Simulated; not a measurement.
## The antimonene monolayer between two gates

Aim: charge, voltage and capacitance of the antimonene monolayer in a field-effect set-up.

Calculated with an electronic-structure code; plane-wave DFT, PBE-D3(BJ), built-in PAW (set soft_1); PAW set soft_1, in the first sound run; inputs show where later runs differ.

## 1. The starting structure

The cell holds 2 atoms: 2 Sb. Cell: a = 4.120 Å, b = 4.120 Å, c = 34.250 Å, α = 90.0°, β = 90.0°, γ = 120.0°. Vacuum lies along c.

## 2. Relaxation

The starting cell is a guess, so the in-plane lattice and the atoms are relaxed first, with the slab cut off from its images along the normal.

File input.yaml:

```yaml
crystal:
  lattice:
    - [4.12, 0.0, 0.0]
    - [-2.06, 3.5680246636, 0.0]
    - [0.0, 0.0, 34.249999999]
  atoms:
    - { symbol: Sb, position: [0.6666666667, 0.3333333333, 0.4759124088] }
    - { symbol: Sb, position: [0.3333333333, 0.6666666667, 0.5240875912] }
  periodic: [true, true, false]
kpoints:
  mp_grid: { grid: [12, 12, 1] }
hamiltonian:
  xc: pbe
  dispersion: d3bj
  pseudopotentials: { kind: paw, paw: { folder: soft_1 } }
scf:
  occupations: { method: fermi_dirac, width: 0.05 }
  convergence: { dr2_threshold: 1.0e-09 }
relax:
  f_tol: 0.004
  max_steps: 90
  cell: {}
output:
  write_potential: true
  write_density: true
  volumetric_format: npy
```

Started as:

```
> dft run input.yaml --threads 4 --pin off --max-ram 16384MiB --backend cpu --events-out ev --progress --plain --runs-dir out
```

Numbers of over 12 decimals in the logs are rounded to 6 here.

Output:

```text
Warning: relax.cell: scf.convergence.dr2_threshold = 1e-9 eV is looser than the 1.47359501995e-10 eV advised for a relaxation that steers and ends on the stress (1e-10 eV for each atom of the cell: 2, times the square of relax.cell.stress_2d_tol = 0.05 N/m over 11.6 Å (the atoms' height at the walk's start and 5 Å past either face), 4.292e-2 GPa, over a crystal's default 0.05). What an SCF threshold leaves in a stress goes as its square root, and in the free energy as the threshold itself, and one threshold admits the most on a small cell: [figures from the program's tests cut] Set scf.convergence.dr2_threshold to 1.47359501995e-10 eV or tighter. [rest of the remark cut]
Engine: dft, x86_64-unknown-linux-gnu
Pseudopotentials: kind: paw
Pseudopotential: Sb, paw, valence charge 15, recommended cutoff 420 eV (normal), soft_1/Sb.paw
Functional definition: PBE
  parameter kappa = 0.804
  parameter beta = 0.066725
  exchange = pbe_x(kappa = kappa, mu = beta*pi^2/3)
  correlation = pbe_c(beta = beta)
Crystal: 2 atoms, lattice volume = 503.484 Å³
Basis set: ecut = 420 eV, 9751 PW (Γ), exchange–correlation on 60×60×480 points (8 copies of the dense FFT grid, shifted against one another)
Bands: 19, of which v1, the nominal top of the filled ones, is band 15 counted from 1 (14 counted from 0)
Symmetry: 12 space group operations
Space group: P-3m1 (ITA 164), of the structure as read, at distance tolerance 8.0e-5 Å
k-points: 19 of 144
Non-local potential: Sb, projectors of the file, l = 0: 2, l = 1: 2, l = 2: 2, l = 3: 1
PAW form: soft (Blöchl's): semilocal exchange-correlation on the pseudo side does not see the compensation charge
PAW one-centre angular grid: Sb, 590 points (default); XC on 64 Gauss nodes
Initial density: superposition of atomic densities (neutral atoms: chi_scale 0, normalization atom)
Initial wavefunctions: pseudopotential atomic-orbital guess
Functional: x = pbe(κ = 0.804, μ = 0.219515), c = pbe(β = 0.066725)
iter 1 solved again at ethr=7.92e-4 eV; its pass at ethr=3.10e-3 eV (dr2=2.37e-1 eV) is discarded
SCF iter   1: F=—  HF=-12969.483493 eV  |F-HF|=—  |Δ(HF+E_count)|=         —  Δρ=6.71e-3  dr2=2.39e-1  ethr=7.92e-4  ⟨swp⟩=2.0  Hψ=3542  notcnv=0
preconditioner: auto → Resta (q_TF=auto, 1.705 Å⁻¹)  ε∞=1.4  [insulator: Δε(μ)=1.349 eV  Ē_g=7.949 eV  σ=0.050 eV  W_gap=1.00  n_scr=18 (ndim 8)  ℏωp=5.2 eV  f_vac=0.810  D(μ)=0.00/eV (n_scr^D=0)  ε∞_Penn≈1.4  vacuum switching on, ρ_ref=4.6e-3 e/Å³]
SCF iter   2: F=—  HF=-12969.455282 eV  |F-HF|=—  |Δ(HF+E_count)|=   2.82e-2  Δρ=3.46e-3  dr2=5.34e-2  ethr=7.92e-4  ⟨swp⟩=3.2  Hψ=514  notcnv=0
SCF iter   3: F=—  HF=-12969.453211 eV  |F-HF|=—  |Δ(HF+E_count)|=   2.07e-3  Δρ=5.38e-4  dr2=9.21e-4  ethr=1.78e-4  ⟨swp⟩=4.4  Hψ=844  notcnv=0
SCF iter   4: F=—  HF=-12969.453099 eV  |F-HF|=—  |Δ(HF+E_count)|=   1.12e-4  Δρ=1.34e-4  dr2=7.65e-5  ethr=3.07e-6  ⟨swp⟩=2.8  Hψ=735  notcnv=0
SCF iter   5: F=—  HF=-12969.453117 eV  |F-HF|=—  |Δ(HF+E_count)|=   1.80e-5  Δρ=2.75e-5  dr2=2.81e-6  ethr=2.55e-7  ⟨swp⟩=3.8  Hψ=752  notcnv=0
SCF iter   6: F=—  HF=-12969.453137 eV  |F-HF|=—  |Δ(HF+E_count)|=   2.05e-5  Δρ=5.32e-6  dr2=1.38e-7  ethr=9.36e-9  ⟨swp⟩=3.6  Hψ=788  notcnv=0
SCF iter   7: F=—  HF=-12969.453138 eV  |F-HF|=—  |Δ(HF+E_count)|=   1.14e-7  Δρ=1.27e-6  dr2=1.18e-8  ethr=4.60e-10  ⟨swp⟩=2.9  Hψ=734  notcnv=0
SCF iter   8: F=-12969.453138 eV  HF=-12969.453138 eV  |F-HF|=8.73e-11  |Δ(HF+E_count)|=   1.23e-8  Δρ=1.37e-7  dr2=1.91e-10  ethr=3.33e-12  ⟨swp⟩=9.9  Hψ=2995  notcnv=0
SCF 1 converged in 8 iterations: F = -12969.453138 eV  dr2 = 1.91e-10
  greatest PAW one-centre occupation: 0.996 electrons in one spin orbital (limit 2), on the Sb atom at site 1 (counted from 0), in its partial waves of l = 2
relax step   1: F+E_penalty+E_count = -12969.45313760 eV  Δ(F+E_penalty+E_count) = +0.000e0 eV  max|allowed force component| = 1.607e-1 eV/Å  Δτ_max = 0.0000 Å  P = -0.631 N/m  Ω = 503.484 Å³  fix = [c, alpha, beta]  reactions: c -0.000 N/m  (8 SCF iters, accepted)
Crystal: 2 atoms, lattice volume = 497.983 Å³
Basis set: ecut = 420 eV, 9655 PW (Γ), exchange–correlation on 60×60×480 points (8 copies of the dense FFT grid, shifted against one another)
Initial density: handed on by an earlier stage of this run
Initial wavefunctions: those handed on with the density
iter 1 solved again at ethr=5.59e-6 eV; its pass at ethr=3.10e-3 eV (dr2=1.68e-3 eV) is discarded
SCF iter   1: F=—  HF=-12969.454594 eV  |F-HF|=—  |Δ(HF+E_count)|=         —  Δρ=4.27e-4  dr2=1.59e-3  ethr=5.59e-6  ⟨swp⟩=2.6  Hψ=2671  notcnv=0
preconditioner: auto → Resta (q_TF=auto, 1.708 Å⁻¹)  ε∞=1.4  [insulator: Δε(μ)=1.345 eV  Ē_g=7.950 eV  σ=0.050 eV  W_gap=1.00  n_scr=18 (ndim 8)  ℏωp=5.3 eV  f_vac=0.818  D(μ)=0.00/eV (n_scr^D=0)  ε∞_Penn≈1.4  vacuum switching on, ρ_ref=4.6e-3 e/Å³]
SCF iter   2: F=—  HF=-12969.454161 eV  |F-HF|=—  |Δ(HF+E_count)|=   4.32e-4  Δρ=2.26e-4  dr2=1.89e-4  ethr=5.30e-6  ⟨swp⟩=3.4  Hψ=745  notcnv=0
SCF iter   3: F=—  HF=-12969.454145 eV  |F-HF|=—  |Δ(HF+E_count)|=   1.60e-5  Δρ=5.68e-5  dr2=1.42e-5  ethr=6.31e-7  ⟨swp⟩=2.1  Hψ=465  notcnv=0
SCF iter   4: F=—  HF=-12969.454144 eV  |F-HF|=—  |Δ(HF+E_count)|=   1.38e-6  Δρ=9.25e-6  dr2=3.84e-7  ethr=4.74e-8  ⟨swp⟩=3.2  Hψ=752  notcnv=0
SCF iter   5: F=—  HF=-12969.454163 eV  |F-HF|=—  |Δ(HF+E_count)|=   1.91e-5  Δρ=1.96e-6  dr2=2.04e-8  ethr=1.28e-9  ⟨swp⟩=3.6  Hψ=739  notcnv=0
SCF iter   6: F=—  HF=-12969.454163 eV  |F-HF|=—  |Δ(HF+E_count)|=   9.82e-9  Δρ=5.59e-7  dr2=1.04e-9  ethr=6.81e-11  ⟨swp⟩=2.9  Hψ=724  notcnv=0
SCF iter   7: F=-12969.454163 eV  HF=-12969.454163 eV  |F-HF|=1.35e-10  |Δ(HF+E_count)|=   1.88e-9  Δρ=9.90e-8  dr2=4.85e-11  ethr=3.33e-12  ⟨swp⟩=11.8  Hψ=2568  notcnv=0
SCF 2 converged in 7 iterations: F = -12969.454163 eV  dr2 = 4.85e-11
  greatest PAW one-centre occupation: 0.995 electrons in one spin orbital (limit 2), on the Sb atom at site 1 (counted from 0), in its partial waves of l = 2
relax step   2: F+E_penalty+E_count = -12969.45416305 eV  Δ(F+E_penalty+E_count) = -1.025e-3 eV  max|allowed force component| = 2.884e-1 eV/Å  Δτ_max = 0.0209 Å  P = -0.052 N/m  Ω = 497.983 Å³  energy of the carried Pulay correction = +7.413e-5 eV  fix = [c, alpha, beta]  reactions: c -0.000 N/m  (7 SCF iters, accepted)
Crystal: 2 atoms, lattice volume = 494.750 Å³
iter 1 solved again at ethr=3.69e-6 eV; its pass at ethr=3.10e-3 eV (dr2=1.11e-3 eV) is discarded
SCF iter   1: F=—  HF=-12969.460461 eV  |F-HF|=—  |Δ(HF+E_count)|=         —  Δρ=3.36e-4  dr2=1.25e-3  ethr=3.69e-6  ⟨swp⟩=3.4  Hψ=2663  notcnv=0
preconditioner: auto → Resta (q_TF=auto, 1.710 Å⁻¹)  ε∞=1.4  [insulator: Δε(μ)=1.240 eV  Ē_g=7.919 eV  σ=0.050 eV  W_gap=1.00  n_scr=18 (ndim 8)  ℏωp=5.3 eV  f_vac=0.816  D(μ)=0.00/eV (n_scr^D=0)  ε∞_Penn≈1.4  vacuum switching on, ρ_ref=4.5e-3 e/Å³]
SCF iter   2: F=—  HF=-12969.460058 eV  |F-HF|=—  |Δ(HF+E_count)|=   4.03e-4  Δρ=1.80e-4  dr2=9.29e-5  ethr=3.69e-6  ⟨swp⟩=3.5  Hψ=754  notcnv=0
SCF iter   3: F=—  HF=-12969.460040 eV  |F-HF|=—  |Δ(HF+E_count)|=   1.81e-5  Δρ=6.63e-5  dr2=1.25e-5  ethr=3.10e-7  ⟨swp⟩=2.4  Hψ=510  notcnv=0
SCF iter   4: F=—  HF=-12969.460040 eV  |F-HF|=—  |Δ(HF+E_count)|=   7.34e-7  Δρ=6.56e-6  dr2=1.58e-7  ethr=4.16e-8  ⟨swp⟩=2.4  Hψ=613  notcnv=0
SCF iter   5: F=—  HF=-12969.460058 eV  |F-HF|=—  |Δ(HF+E_count)|=   1.79e-5  Δρ=1.49e-6  dr2=9.77e-9  ethr=5.25e-10  ⟨swp⟩=2.8  Hψ=695  notcnv=0
SCF iter   6: F=-12969.460058 eV  HF=-12969.460058 eV  |F-HF|=7.64e-11  |Δ(HF+E_count)|=  1.33e-10  Δρ=2.54e-7  dr2=2.74e-10  ethr=3.33e-12  ⟨swp⟩=12.4  Hψ=2808  notcnv=0
SCF 3 converged in 6 iterations: F = -12969.460058 eV  dr2 = 2.74e-10
relax step   3: F+E_penalty+E_count = -12969.46005834 eV  Δ(F+E_penalty+E_count) = -5.895e-3 eV  max|allowed force component| = 2.842e-2 eV/Å  Δτ_max = 0.0167 Å  P = -0.144 N/m  Ω = 494.750 Å³  energy of the carried Pulay correction = +1.181e-4 eV  fix = [c, alpha, beta]  reactions: c -0.000 N/m  (6 SCF iters, accepted)
[...]
relax step   4: F+E_penalty+E_count = -12969.46074306 eV  Δ(F+E_penalty+E_count) = -6.847e-4 eV  max|allowed force component| = 8.651e-3 eV/Å  Δτ_max = 0.0045 Å  P = -0.042 N/m  Ω = 491.508 Å³  energy of the carried Pulay correction = +1.624e-4 eV  fix = [c, alpha, beta]  reactions: c -0.000 N/m  (6 SCF iters, accepted)
[...]
relax step   5: F+E_penalty+E_count = -12969.46078506 eV  Δ(F+E_penalty+E_count) = -4.200e-5 eV  max|allowed force component| = 7.970e-4 eV/Å  Δτ_max = 0.0002 Å  P = -0.003 N/m  Ω = 490.722 Å³  energy of the carried Pulay correction = +1.732e-4 eV  fix = [c, alpha, beta]  reactions: c -0.000 N/m  (4 SCF iters, accepted)
Initial wavefunctions: pseudopotential atomic-orbital guess (no wavefunctions were taken with the density)
iter 1 solved again at ethr=1.14e-6 eV; its pass at ethr=3.10e-3 eV (dr2=3.41e-4 eV) is discarded
SCF iter   1: F=—  HF=-12969.460600 eV  |F-HF|=—  |Δ(HF+E_count)|=         —  Δρ=1.13e-5  dr2=2.94e-7  ethr=1.14e-6  ⟨swp⟩=4.9  Hψ=4193  notcnv=0
eigensolver tolerance schedule: the retry pair's looser diagonalisation over-reported the residual by 1158.96 of it (diagonalisation noise at 0.74 of the residual, at the tolerance the schedule requests for it); recorded, not acted on — ethr = c·dr2/N_el stays at c = 1.0e-1
SCF iter   2: F=—  HF=-12969.460617 eV  |F-HF|=—  |Δ(HF+E_count)|=   1.71e-5  Δρ=4.33e-6  dr2=3.74e-8  ethr=9.81e-10  ⟨swp⟩=4.3  Hψ=1017  notcnv=0
SCF iter   3: F=—  HF=-12969.460617 eV  |F-HF|=—  |Δ(HF+E_count)|=   1.78e-9  Δρ=2.03e-6  dr2=4.86e-9  ethr=1.25e-10  ⟨swp⟩=2.8  Hψ=686  notcnv=0
SCF iter   4: F=-12969.460617 eV  HF=-12969.460617 eV  |F-HF|=2.69e-10  |Δ(HF+E_count)|=   3.81e-9  Δρ=4.21e-7  dr2=3.33e-10  ethr=3.33e-12  ⟨swp⟩=17.2  Hψ=3266  notcnv=0
SCF 6 converged in 4 iterations: F = -12969.460617 eV  dr2 = 3.33e-10
relax step   6: F+E_penalty+E_count = -12969.46061745 eV  Δ(F+E_penalty+E_count) = +1.676e-4 eV  max|allowed force component| = 6.518e-4 eV/Å  Δτ_max = 0.0000 Å  P = -0.004 N/m  Ω = 490.722 Å³  fix = [c, alpha, beta]  reactions: c -0.000 N/m  stress off target by 3.66e-3 N/m on what of the cell is left free  SCF on the basis re-selected at this cell (its energy is not comparable with the rows above)  (4 SCF iters)
basis re-selected at this cell: Δ(F+E_penalty+E_count) = +1.676e-4 eV, ΔP = -0.000 N/m vs the last step (what re-selecting the basis moved, of the pressure what is left beyond the Pulay correction that the steps carried, after the strain that the cell walked since its last selection, with what the two solves' SCF thresholds leave and, on support functions, any second-order correction that the steps lacked; it is no m [...]
SCF converged after 4 iterations
Free energy (F): -12969.460617 eV
Harris-Foulkes:  -12969.460617 eV  (|F-HF|=2.69e-10)
Internal energy: -12969.460617 eV  (E = F + TS)
E sigma→0 (E₀):  -12969.460617 eV
Entropy (-TS):   -0.000001 eV (-0.000 meV/atom)
Fermi energy:    -4.134506 eV
--- Per-component energies (eV) ---
  E_band       = -757.492993
  E_kinetic    = 324.301071
  E_local      = -45644.682776  (includes V_loc(G=0)·N_el)
  E_nonlocal   = 779.464924
  E_hartree    = 22338.726365
  E_xc         = -196.608358
  E_vxc        = -179.912565  (∫ρ·V_xc dr)
  E_paw        = -9087.239077  (= ΣΔE_a)
  E_vpaw       = -714.117935  (= ΣTr[D̂ρ^β])
  E_aug_tail   = 0.000275  (compensation charges beyond the density's cutoff)
  E_ewald      = 18517.050240
  E_disp       = -0.473279  (pairwise vdW)
  E_smearing   = -0.000001  (= −TS)
  E_closure    = 0.000000  (closes the sum)
  Σ components = -12969.460617   (vs F -12969.460617, Δ=0.00e0)
--- Forces (eV/Å), atoms counted from 1 ---
  atom   1  Sb     0.00000000     0.00000000     0.00065184
  atom   2  Sb    -0.00000000    -0.00000000    -0.00065184
  max |Σ_I F_I| component: 9.25e-18 eV/Å
--- 2D stress c σ (N/m, compression-positive) ---
       -0.003658      -0.000000       0.000000
       -0.000000      -0.003658       0.000000
        0.000000       0.000000      -0.000000
  P = ½ c Tr σ = -0.0037 N/m
--- Band table (eV; the first three rows and the last of 19) ---
  k-point 0: bands = [... 11 lower, -11.1823, -5.5093, -4.6930, -4.6930, -3.0259, -1.9098, -1.9098, -0.5433]
  k-point 1: bands = [... 11 lower, -11.1721, -5.4736, -5.4403, -4.8717, -2.5611, -1.9875, -1.7425, -0.4336]
  k-point 2: bands = [... 11 lower, -11.1751, -6.5628, -5.3957, -5.2662, -2.9508, -1.4263, -1.3758, -0.1786]
  k-point 18: bands = [... 11 lower, -13.2786, -8.3762, -6.6496, -6.6496, -3.3739, -1.2022, -1.2022, 1.8367]
  the weakly bound empty levels are not read free of the cell's end (no_gap_told)
--- Relaxed structure (5 steps of the walk, 5 accepted, 1 SCFs on fresh bases) ---
  F+E_penalty+E_count = -12969.46061745 eV   max|allowed force component| = 6.518e-4 eV/Å   (the final SCF, on the basis selected at the relaxed cell)
  cell:  # Å, volume = 490.7223 Å³
    - [4.067451, 0, 0]
    - [-2.033725, 3.522516, 0]
    - [0, 0, 34.249999999]
  atoms:
    - { symbol: Sb, position: [0.666667, 0.333333, 0.475900] }
    - { symbol: Sb, position: [0.333333, 0.666667, 0.524100] }
```

The job ended after 14 s (4 threads of Intel Xeon Platinum 8375C at 2.90GHz (Ice Lake), shared host; peak memory 0.86 GiB).

Relaxation path:

```tsv
step	energy less that of the first step (eV)	largest force component (eV/Å)	volume (Å³)
1	0.0000	0.1607	503.48
2	-0.0010	0.2884	497.98
3	-0.0069	0.0284	494.75
4	-0.0076	0.0087	491.51
5	-0.0076	0.0008	490.72
6*	-0.0075	0.0007	490.72
```

Relaxation steps marked * repeat the geometry before them on a plane-wave basis chosen anew for their cell, so energy and pressure can jump there.

The run keeps the 12 symmetry operations that it works with, so distortions that break them were not tested.

```tsv
cell as run	before	after	change
a (Å)	4.120	4.067	-1.3 %
b (Å)	4.120	4.067	-1.3 %
```

The relaxed structure:

```cif
data_structure
_symmetry_space_group_name_H-M 'P 1'
_symmetry_Int_Tables_number 1
_cell_length_a 4.0675
_cell_length_b 4.0675
_cell_length_c 34.2500
_cell_angle_alpha 90.000
_cell_angle_beta 90.000
_cell_angle_gamma 120.000
_cell_volume 490.72
loop_
_atom_site_label
_atom_site_type_symbol
_atom_site_fract_x
_atom_site_fract_y
_atom_site_fract_z
_atom_site_occupancy
Sb1 Sb 0.66667 0.33333 0.47590 1
Sb2 Sb 0.33333 0.66667 0.52410 1
```

The lattice constant a goes from 4.120 to 4.067 Å.

[end of part 1 of 4]

[Logs are printed without paths, hosts, clocks, repeated set-up lines and the standing remarks that a program may print on its own settings, such as how far it seeks lower states.]

[Hosts, paths, dates, database ids (printed as entryN), source tags and the programs' standing remarks are cut or masked in the printed files.]

[Maps of the electrostatic potential energy from the program leave out the sawtooth potential of an applied field or a dipole correction, so their vacuum need not be flat; planar profiles and work functions include it.]
